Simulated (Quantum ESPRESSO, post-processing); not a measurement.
# puckered SnS, 1 layer: a series in biaxial strain, part 2 of 2

Aim: how the results for puckered SnS, 1 layer change with biaxial strain.

Quantum ESPRESSO 7.5; plane-wave DFT, PBE, GBRV ultrasoft pseudopotentials.

So far. Step 6 (Bands along a path, -4 %): Along this path the valence top lies near X and the conduction bottom at Γ. Step 7 (Relaxation with pw.x, -3 %): The relaxation lowers the energy by 12 meV an atom.

### 9. Relaxation with pw.x, 3 % (continued)

Relaxation path:

| step | energy less that of the first step (eV) | largest force (eV/Å) |
| --- | --- | --- |
| 1 | 0.0000 | 0.3028 |
| 2 | -0.0046 | 0.2658 |
| 3 | -0.0091 | 0.2282 |
| 4 | -0.0151 | 0.1765 |
| 5 | -0.0221 | 0.1338 |
| 6 | -0.0277 | 0.1194 |
| 7 | -0.0288 | 0.1000 |
| 8 | -0.0299 | 0.0686 |
| 9 | -0.0306 | 0.0252 |
| 10 | -0.0307 | 0.0031 |

The atoms that moved most (Å):

| atom | dx | dy | dz | length |
| --- | --- | --- | --- | --- |
| Sn1 | 0.052 | 0.000 | 0.046 | 0.069 |
| Sn4 | 0.052 | 0.000 | -0.046 | 0.069 |
| S2 | -0.052 | 0.000 | -0.026 | 0.058 |
| S3 | -0.052 | 0.000 | 0.026 | 0.058 |

The relaxed structure:

```xyz
4
Lattice="4.3326 0.0000 0.0000 0.0000 4.1681 0.0000 0.0000 0.0000 17.6376" Properties=species:S:1:pos:R:3
Sn    0.1916    0.0000    7.4118
S     1.9746    2.0841    7.6678
S     4.1409    0.0000    9.9698
Sn    2.3579    2.0841   10.2258
```

The relaxation lowers the energy by 8 meV an atom.

Numbers from this step:

```
free energy  : -4990.6341 eV
Fermi energy : -0.1851 eV
```

### 10. Self-consistent run, 3 %

m7.scf.in reads:

```
&control
  prefix = 'm7.scf'
  outdir = './out'
  pseudo_dir = './pseudo'
  calculation = 'scf'
  tprnfor = .true.
/
&system
  ibrav = 0
  nat = 4
  ntyp = 2
  ecutwfc = 40
  ecutrho = 200
  occupations = 'smearing'
  smearing = 'fd'
  degauss = 0.002
  nbnd = 24
/
&electrons
  conv_thr = 1e-09
  mixing_beta = 0.4
  electron_maxstep = 120
  mixing_mode = 'plain'
/
ATOMIC_SPECIES
  Sn  118.7100  sn_pbe_v1.4.uspp.F.UPF
  S   32.0600  s_pbe_v1.4.uspp.F.UPF
CELL_PARAMETERS angstrom
  4.33255663907000 0.00000000000000 0.00000000000000
  0.00000000000000 4.16814859218000 0.00000000000000
  0.00000000000000 0.00000000000000 17.63760000000000
ATOMIC_POSITIONS crystal
  Sn  0.044233885200 0.000000000000 0.420229813000
  S   0.455766114800 0.500000000000 0.434740790300
  S   0.955766114800 0.000000000000 0.565259209700
  Sn  0.544233885200 0.500000000000 0.579770187000
K_POINTS automatic
  8 8 1 0 0 0
```

Command:

```bash
$ OMP_NUM_THREADS=1 mpirun -n 4 pw.x -nk 4 -in m7.scf.in > m7.scf.out
```

The job ended after 38 s (4 MPI ranks of Arm Neoverse V2, shared host; peak memory 0.56 GiB).

Numbers from this step:

| Property | Result |
| --- | --- |
| free energy | -4990.4618 eV |
| Fermi energy | -0.1832 eV |
| valence top, on the run's zero | -0.9601 eV |
| conduction bottom, on the run's zero | 0.6678 eV |
| gap by band count | 1.628 eV |

### 11. Relaxing the ions, 4 %

m8.relax.in reads:

```
&control
  prefix = 'm8.relax'
  outdir = './out'
  pseudo_dir = './pseudo'
  nstep = 40
  forc_conv_thr = 0.0003
  calculation = 'relax'
  tstress = .true.
/
&system
  ibrav = 0
  nat = 4
  ntyp = 2
  ecutwfc = 50
  ecutrho = 250
  occupations = 'smearing'
  smearing = 'fd'
  degauss = 0.002
/
&electrons
  conv_thr = 1e-09
  mixing_beta = 0.4
  electron_maxstep = 120
  mixing_mode = 'plain'
/
&ions
/
ATOMIC_SPECIES
  Sn  118.7100  sn_pbe_v1.4.uspp.F.UPF
  S   32.0600  s_pbe_v1.4.uspp.F.UPF
CELL_PARAMETERS angstrom
  4.37462029576000 0.00000000000000 0.00000000000000
  0.00000000000000 4.20861605424000 0.00000000000000
  0.00000000000000 0.00000000000000 17.63760000000000
ATOMIC_POSITIONS crystal
  Sn  0.032223951400 0.000000000000 0.417620261500
  S   0.467776048600 0.500000000000 0.436210213000
  S   0.967776048600 0.000000000000 0.563789787000
  Sn  0.532223951400 0.500000000000 0.582379738500
K_POINTS automatic
  8 8 1 0 0 0
```

Command:

```bash
$ OMP_NUM_THREADS=1 mpirun -n 4 pw.x -nk 4 -in m8.relax.in > m8.relax.out
```

The job ended after 8 min (4 MPI ranks; peak memory 1.1 GiB; 32 min of CPU time).

Relaxation path:

| step | energy less that of the first step (eV) | largest force (eV/Å) |
| --- | --- | --- |
| 1 | 0.0000 | 0.3922 |
| 2 | -0.0077 | 0.3444 |
| 3 | -0.0153 | 0.2970 |
| 4 | -0.0254 | 0.2311 |
| 5 | -0.0372 | 0.1774 |
| 6 | -0.0470 | 0.1582 |
| 7 | -0.0490 | 0.1300 |
| 8 | -0.0508 | 0.0992 |
| 9 | -0.0521 | 0.0366 |
| 10 | -0.0523 | 0.0071 |

The atoms that moved most (Å):

| atom | dx | dy | dz | length |
| --- | --- | --- | --- | --- |
| Sn4 | 0.069 | 0.000 | -0.058 | 0.090 |
| Sn1 | 0.069 | 0.000 | 0.058 | 0.090 |
| S3 | -0.069 | 0.000 | 0.030 | 0.075 |
| S2 | -0.069 | 0.000 | -0.030 | 0.075 |

The relaxation lowers the energy by 13 meV an atom.

Numbers from this step:

- free energy: -4990.6161 eV
- Fermi energy: -0.3444 eV

### 12. Ground state, 4 %

m8.scf.in reads:

```
&control
  prefix = 'm8.scf'
  outdir = './out'
  pseudo_dir = './pseudo'
  calculation = 'scf'
  tprnfor = .true.
/
&system
  ibrav = 0
  nat = 4
  ntyp = 2
  ecutwfc = 40
  ecutrho = 200
  occupations = 'smearing'
  smearing = 'fd'
  degauss = 0.002
  nbnd = 24
/
&electrons
  conv_thr = 1e-09
  mixing_beta = 0.4
  electron_maxstep = 120
  mixing_mode = 'plain'
/
ATOMIC_SPECIES
  Sn  118.7100  sn_pbe_v1.4.uspp.F.UPF
  S   32.0600  s_pbe_v1.4.uspp.F.UPF
CELL_PARAMETERS angstrom
  4.37462029576000 0.00000000000000 0.00000000000000
  0.00000000000000 4.20861605424000 0.00000000000000
  0.00000000000000 0.00000000000000 17.63760000000000
ATOMIC_POSITIONS crystal
  Sn  0.047900303100 0.000000000000 0.420931280400
  S   0.452099696900 0.500000000000 0.434488772800
  S   0.952099696900 0.000000000000 0.565511227200
  Sn  0.547900303100 0.500000000000 0.579068719600
K_POINTS automatic
  8 8 1 0 0 0
```

Command:

```bash
$ OMP_NUM_THREADS=1 mpirun -n 4 pw.x -nk 4 -in m8.scf.in > m8.scf.out
```

The job ended after 43 s (4 MPI ranks; peak memory 0.79 GiB).

Read from the output:

| Quantity | Value |
| --- | --- |
| free energy | -4990.4437 eV |
| Fermi energy | -0.3426 eV |
| valence top, on the run's zero | -1.121 eV |
| conduction bottom, on the run's zero | 0.5319 eV |
| gap by band count | 1.653 eV |

### 13. The series side by side

The series in one table, energies over the lowest:

| biaxial strain | energy (eV) | gap along the path (eV) | upper vacuum level over the valence top of the mesh (eV) | lower vacuum level over that top (eV) |
| --- | --- | --- | --- | --- |
| -4 % | 0.1410 | 1.125 | 4.32 | 4.32 |
| -3 % | 0.0954 | 1.168 | 4.361 | 4.361 |
| -2 % | 0.0577 | 1.238 | 4.389 | 4.389 |
| -1 % | 0.0283 | 1.353 | 4.433 | 4.433 |
| 0 % | 0.0091 | 1.44 | 4.523 | 4.523 |
| 1 % | 0.0000 | 1.517 | 4.612 | 4.612 |
| 2 % | 0.0008 | 1.583 | 4.707 | 4.708 |
| 3 % | 0.0106 | 1.604 | 4.804 | 4.804 |
| 4 % | 0.0286 | 1.629 | 4.9 | 4.9 |

### 14. A check by hand

A parabola through the energies within ±2 % has E = 50.47 eV × ε² -1.421 eV × ε; for the curvature, over A = 17.022 Å² this is 50.47 × 1/17.022 × 16.02 = 48 N/m.

### 15. Summary of results

* (C11 + C22)/2 + C12: 48 N/m
* gap along the path, at -4 % and at 4 %: 1.13, 1.63 eV
* upper vacuum level over the valence top of the mesh, at -4 % and at 4 %: 4.32, 4.90 eV
* lower vacuum level over that top, at -4 % and at 4 %: 4.32, 4.90 eV

The series holds 9 members; (C11 + C22)/2 + C12: 48 N/m (PBE, GBRV ultrasoft). The energy is lowest near 1 %, far from the reference cell, so the stiffness about zero is no equilibrium value. From -4 % to 4 % the gap along the path rises from 1.13 to 1.63 eV. From -4 % to 4 % the upper vacuum level over the valence top of the mesh rises from 4.32 to 4.90 eV. From -4 % to 4 % the lower vacuum level over that top rises from 4.32 to 4.90 eV. Semilocal gaps are too small; the 1×1 cell can't ripple over many cells under compression as a free sheet would. No spin-orbit coupling.

[Logs are printed without paths, hosts, clocks, repeated set-up lines and the standing remarks that a program may print on its own settings, such as how far it seeks lower states.]

[Hosts, paths, dates, database ids (printed as entryN), source tags and the programs' standing remarks are cut or masked in the printed files.]

[Maps of the electrostatic potential energy from the unnamed code leave out the sawtooth potential of an applied field or a dipole correction, so their vacuum need not be flat; planar profiles and work functions include it.]
